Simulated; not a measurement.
# Ti(0001) / 5.0 Å vacuum / Ti(0001): how fine must the k-mesh be?

How does the current of Ti(0001) / 5.0 Å vacuum / Ti(0001) move with the k-mesh?

Calculated with an electronic-structure code; plane-wave DFT, PBE, PAW files; density and current solved under bias between two reservoirs (Landauer), atoms on ideal sites.

Report form: the programs' logs are mostly left out.

### 1. The starting structure

The cell holds 22 atoms: 22 Ti. Its edges and angles: a = 2.950 Å, b = 2.950 Å, c = 65.860 Å, α = 90.0°, β = 90.0°, γ = 120.0°. It derives from Ti. Regions: left lead, 11 atoms (11 Ti); right lead, 11 atoms (11 Ti). Vacuum lies along c.

### 2. Transmission mesh of span 12 Å

This rung takes 4×4 points for the density and 6×6 for the transmission; the ladder names a rung by the width, 12 Å, that the transmission's count times the spacing of lattice rows has to reach. The coarsest rung comes first, to see how wrong a quick look can be.

input.yaml

```yaml
crystal:
  lattice:
    - [2.95, 0.0, 0.0]
    - [-1.475, 2.5547749412, 0.0]
    - [0.0, 0.0, 65.86]
  atoms:
    - { symbol: Ti, position: [0.3333333333, 0.6666666667, 0.1062860613] }
    - { symbol: Ti, position: [0.6666666667, 0.3333333333, 0.1418615244] }
    - { symbol: Ti, position: [0.3333333333, 0.6666666667, 0.1774369875] }
    - { symbol: Ti, position: [0.6666666667, 0.3333333333, 0.2130124507] }
    - { symbol: Ti, position: [0.3333333333, 0.6666666667, 0.2485879138] }
    - { symbol: Ti, position: [0.6666666667, 0.3333333333, 0.2841633769] }
    - { symbol: Ti, position: [0.3333333333, 0.6666666667, 0.31973884] }
    - { symbol: Ti, position: [0.6666666667, 0.3333333333, 0.3553143031] }
    - { symbol: Ti, position: [0.3333333333, 0.6666666667, 0.3908897662] }
    - { symbol: Ti, position: [0.6666666667, 0.3333333333, 0.4264652293] }
    - { symbol: Ti, position: [0.3333333333, 0.6666666667, 0.4620406924] }
    - { symbol: Ti, position: [0.3333333333, 0.6666666667, 0.5379593076] }
    - { symbol: Ti, position: [0.6666666667, 0.3333333333, 0.5735347707] }
    - { symbol: Ti, position: [0.3333333333, 0.6666666667, 0.6091102338] }
    - { symbol: Ti, position: [0.6666666667, 0.3333333333, 0.6446856969] }
    - { symbol: Ti, position: [0.3333333333, 0.6666666667, 0.68026116] }
    - { symbol: Ti, position: [0.6666666667, 0.3333333333, 0.7158366231] }
    - { symbol: Ti, position: [0.3333333333, 0.6666666667, 0.7514120862] }
    - { symbol: Ti, position: [0.6666666667, 0.3333333333, 0.7869875493] }
    - { symbol: Ti, position: [0.3333333333, 0.6666666667, 0.8225630125] }
    - { symbol: Ti, position: [0.6666666667, 0.3333333333, 0.8581384756] }
    - { symbol: Ti, position: [0.3333333333, 0.6666666667, 0.8937139387] }
kpoints:
  mp_grid: { grid: [4, 4, 1] }
hamiltonian:
  xc: pbe
scf:
  occupations: { method: fermi_dirac, width: 0.1 }
  max_iter: 80
output:
  current_voltage:
    leads: [[4, 6], [15, 17]]
    bias: [0.5]
    kmesh: [6, 6]
    de: 0.036
    electrode_ends: [10, 11]
  write_potential: true
  write_density: true
  volumetric_format: npy
```

Run with:

```
$ dft run input.yaml --threads 4 --pin off --max-ram 15360MiB --backend cpu --events-out ev --progress --plain --runs-dir out
```

The job ended after 2.3 min (4 threads of Arm Neoverse V2, shared host; peak memory 4.1 GiB).

The run finished; it serves as a test, and its numbers are not taken as the result.

### 3. Transmission mesh of span 25 Å

This rung takes 8×8 points for the density and 10×10 for the transmission; the ladder names a rung by the width, 25 Å, that the transmission's count times the spacing of lattice rows has to reach.

Edit input.yaml of step 2 so:

```diff
@@ -29,3 +29,3 @@
 kpoints:
-  mp_grid: { grid: [4, 4, 1] }
+  mp_grid: { grid: [8, 8, 1] }
 hamiltonian:
@@ -39,3 +39,3 @@
     bias: [0.5]
-    kmesh: [6, 6]
+    kmesh: [10, 10]
     de: 0.036
```

It took 5.7 min on 4 threads; peak memory 5.2 GiB.

The run finished; it serves as a test, and its numbers are not taken as the result.

### 4. Transmission mesh of span 50 Å

This rung takes 8×8 points for the density and 20×20 for the transmission; the ladder names a rung by the width, 50 Å, that the transmission's count times the spacing of lattice rows has to reach.

Edit input.yaml of step 3 so:

```diff
@@ -39,3 +39,3 @@
     bias: [0.5]
-    kmesh: [10, 10]
+    kmesh: [20, 20]
     de: 0.036
```

Wall time 7 min (4 threads); peak memory 5.2 GiB.

Numbers from this step:

- free energy: -54989.4231 eV
- energy at zero smearing: -54988.9024 eV
- Fermi energy: 9.391 eV
- conductance at 0 V: 1.08e14 S/m²
- conductance at 0 V per cell: 0.1052 G₀
- current at 0.5 V: 1.66e-6 A
- voltage drop at 0.5 V: 0.4331 V
- cell area: 7.537 Å²
- I/V at the lowest positive bias, per cell: 0.04280 G₀

Cell area 7.537 Å². Current through one cell, I against bias:

```csv
bias (V),"current through one cell, I (μA)"
0.000,0
0.500,1.66
```

Curves for up to five of the biases; the window between the two Fermi levels is ±V/2. The transmission per spin, zone mean by energy, zero at the mean Fermi level; read off at these points:

```csv
energy (eV),0 V,0.5 V
-0.540,-,0.0671
-0.504,-,0.0388
-0.468,-,0.0311
-0.432,-,0.0349
-0.396,-,0.0300
-0.360,-,0.0334
-0.324,-,0.0235
-0.288,0.0885,0.0207
-0.252,0.0898,0.0283
-0.216,0.107,0.0287
-0.180,0.101,0.0249
-0.144,0.0987,0.00760
-0.108,0.0801,0.0132
-0.072,0.0793,0.0150
-0.036,0.0908,0.0193
0.000,0.100,0.0318
0.036,0.120,0.0389
0.072,0.129,0.0863
0.108,0.112,0.0559
0.144,0.145,0.0656
0.180,0.133,0.0845
0.216,0.183,0.0923
0.252,0.164,0.0765
0.288,0.266,0.0728
0.324,-,0.0463
0.360,-,0.0486
0.396,-,0.0487
0.432,-,0.0903
0.468,-,0.0724
0.504,-,0.134
0.540,-,0.115
```

The open channels of the leads at 0 V, zone mean by energy, zero at the Fermi level:

```csv
energy (eV),channels left,channels right
-0.288,0.39,0.39
-0.252,0.51,0.51
-0.216,0.54,0.54
-0.180,0.6,0.6
-0.144,0.615,0.615
-0.108,0.57,0.57
-0.072,0.6,0.6
-0.036,0.63,0.63
0.000,0.65,0.65
0.036,0.65,0.65
0.072,0.71,0.71
0.108,0.677,0.677
0.144,0.845,0.845
0.180,0.905,0.905
0.216,1.02,1.02
0.252,1.04,1.04
0.288,1.1,1.1
```

The Hartree potential energy less that at 0 V, planar mean, 0.5 V by z:

z (Å), Hartree potential energy less that at 0 V, planar mean, 0.5 V (eV) and a bar from the least value:
```
      0.0      0.002 ###############
      2.5      0.135 #######################
      5.0      0.250 ##############################
      7.5      0.251 ##############################
     10.0      0.250 ##############################
     12.5      0.249 ##############################
     15.0      0.247 ##############################
     17.5      0.242 #############################
     20.0      0.234 #############################
     22.5      0.223 ############################
     25.0      0.217 ############################
     27.5      0.201 ###########################
     30.0      0.152 ########################
     32.5     -0.045 #############
     35.0     -0.150 ######
     37.5     -0.168 #####
     40.0     -0.199 ###
     42.5     -0.202 ###
     45.0     -0.216 ##
     47.5     -0.228 ##
     50.0     -0.240 #
     52.5     -0.246 #
     55.0     -0.249 #
     57.5     -0.250 
     60.0     -0.257 
     62.5     -0.178 #####
     65.0     -0.044 #############
```

The biased cycles converged, and the potential of a lead differs from one period to the next by at most 70 meV, more than the few hundredths of an eV wanted.

### 5. Transmission mesh of span 90 Å

This rung takes 11×11 points for the density and 36×36 for the transmission; the ladder names a rung by the width, 90 Å, that the transmission's count times the spacing of lattice rows has to reach.

Edit input.yaml of step 4 so:

```diff
@@ -29,3 +29,3 @@
 kpoints:
-  mp_grid: { grid: [8, 8, 1] }
+  mp_grid: { grid: [11, 11, 1] }
 hamiltonian:
@@ -39,3 +39,3 @@
     bias: [0.5]
-    kmesh: [20, 20]
+    kmesh: [36, 36]
     de: 0.036
```

Wall time 14 min (4 threads); peak memory 6.1 GiB; 51 min of CPU time.

This step gave:

```
free energy                               : -54989.3941 eV
energy at zero smearing                   : -54988.8556 eV
conductance at 0 V                        : 1.10e14 S/m²
conductance at 0 V per cell               : 0.1072 G₀
current at 0.5 V                          : 1.55e-6 A
voltage drop at 0.5 V                     : 0.4295 V
I/V at the lowest positive bias, per cell : 0.04000 G₀
```

Cell area 7.537 Å². Table of current through one cell, I by bias:

```csv
bias (V),"current through one cell, I (μA)"
0.000,0
0.500,1.55
```

Curves for up to five of the biases; the window between the two Fermi levels is ±V/2. Table of transmission per spin, zone mean by energy, zero at the mean Fermi level; read off at these points:

```csv
energy (eV),0 V,0.5 V
-0.540,-,0.0569
-0.504,-,0.0437
-0.468,-,0.0444
-0.432,-,0.0380
-0.396,-,0.0310
-0.360,-,0.0281
-0.324,-,0.0289
-0.288,0.0936,0.0254
-0.252,0.0965,0.0250
-0.216,0.0947,0.0250
-0.180,0.0916,0.0132
-0.144,0.0931,0.00980
-0.108,0.0897,0.0100
-0.072,0.0943,0.0115
-0.036,0.107,0.0188
0.000,0.107,0.0339
0.036,0.109,0.0300
0.072,0.121,0.0527
0.108,0.128,0.0726
0.144,0.137,0.0770
0.180,0.158,0.0814
0.216,0.177,0.0824
0.252,0.176,0.0680
0.288,0.234,0.0669
0.324,-,0.0595
0.360,-,0.0570
0.396,-,0.0595
0.432,-,0.0631
0.468,-,0.0822
0.504,-,0.117
0.540,-,0.141
```

Table of open channels of the leads at 0 V, zone mean by energy, zero at the Fermi level:

```csv
energy (eV),channels left,channels right
-0.288,0.431,0.431
-0.252,0.486,0.486
-0.216,0.523,0.523
-0.180,0.554,0.554
-0.144,0.586,0.586
-0.108,0.582,0.582
-0.072,0.568,0.568
-0.036,0.619,0.619
0.000,0.667,0.667
0.036,0.662,0.662
0.072,0.690,0.690
0.108,0.749,0.749
0.144,0.833,0.833
0.180,0.917,0.917
0.216,0.995,0.995
0.252,0.994,0.994
0.288,1.08,1.08
```

Hartree potential energy less that at 0 V, planar mean, 0.5 V against z:

```csv
z (Å),"Hartree potential energy less that at 0 V, planar mean, 0.5 V (eV)"
0,7.6e-4
2,0.108
4,0.211
6,0.257
8,0.252
10,0.251
12,0.250
14,0.247
16,0.241
18,0.237
20,0.228
22,0.222
24,0.217
26,0.210
28,0.176
30,0.157
32,0.0177
34,-0.131
36,-0.130
38,-0.171
40,-0.199
42,-0.205
44,-0.215
46,-0.223
48,-0.232
50,-0.239
52,-0.244
54,-0.247
56,-0.248
58,-0.249
60,-0.256
62,-0.203
64,-0.0986
```

The conductance at 0 V is 1.1e14 S/m², 2.0 % over the 1.1e14 S/m² of the last finished run.

### 6. Current against the setting

This step: plane-wave DFT, PBE, PAW files; density and current solved under bias between two reservoirs (Landauer), atoms on ideal sites; current against the mesh across the current.

Current at 0.5 V against span of the transmission's mesh:

```csv
span of the transmission's mesh (Å),current at 0.5 V (μA)
12.0,0.944
25.0,1.51
50.0,1.66
90.0,1.55
```

Table of conductance at 0 V by span of the transmission's mesh:

```csv
span of the transmission's mesh (Å),conductance at 0 V (S/m²)
12.0,3.4e13
25.0,1.4e14
50.0,1.1e14
90.0,1.1e14
```

### 7. Outcome

```
current at 0.5 V, least span asked of the mesh across the current 50 Å : 1.658 µA
current at 0.5 V, least span asked of the mesh across the current 90 Å : 1.550 µA
```

What this shows: Over the ladder the current at 0.5 V spans 76 %. Against the dearest finished run (14 min), the cheapest (2.3 min) is 39 % off in the current and the next-dearest (7 min) 7.0 %. The dearest run is a reference, not a converged limit. Both meshes change along the ladder, but the two middle rungs share the density's mesh: between them the current moves by 9.7 %, the effect of the transmission's mesh alone. On every other k-point the current of the dearest run differs by up to 0.40 % (at 0.5 V), a sign, though no proof, that the mesh serves. The drop across the junction at 0.5 V runs from 0.407 to 0.433 V, and the leads' misfit from 70 to 114 meV.

[Logs are printed without paths, hosts, clocks, repeated set-up lines and the standing remarks that a program may print on its own settings, such as how far it seeks lower states.]

[Hosts, paths, dates, database ids (printed as entryN), source tags and the programs' standing remarks are cut or masked in the printed files.]
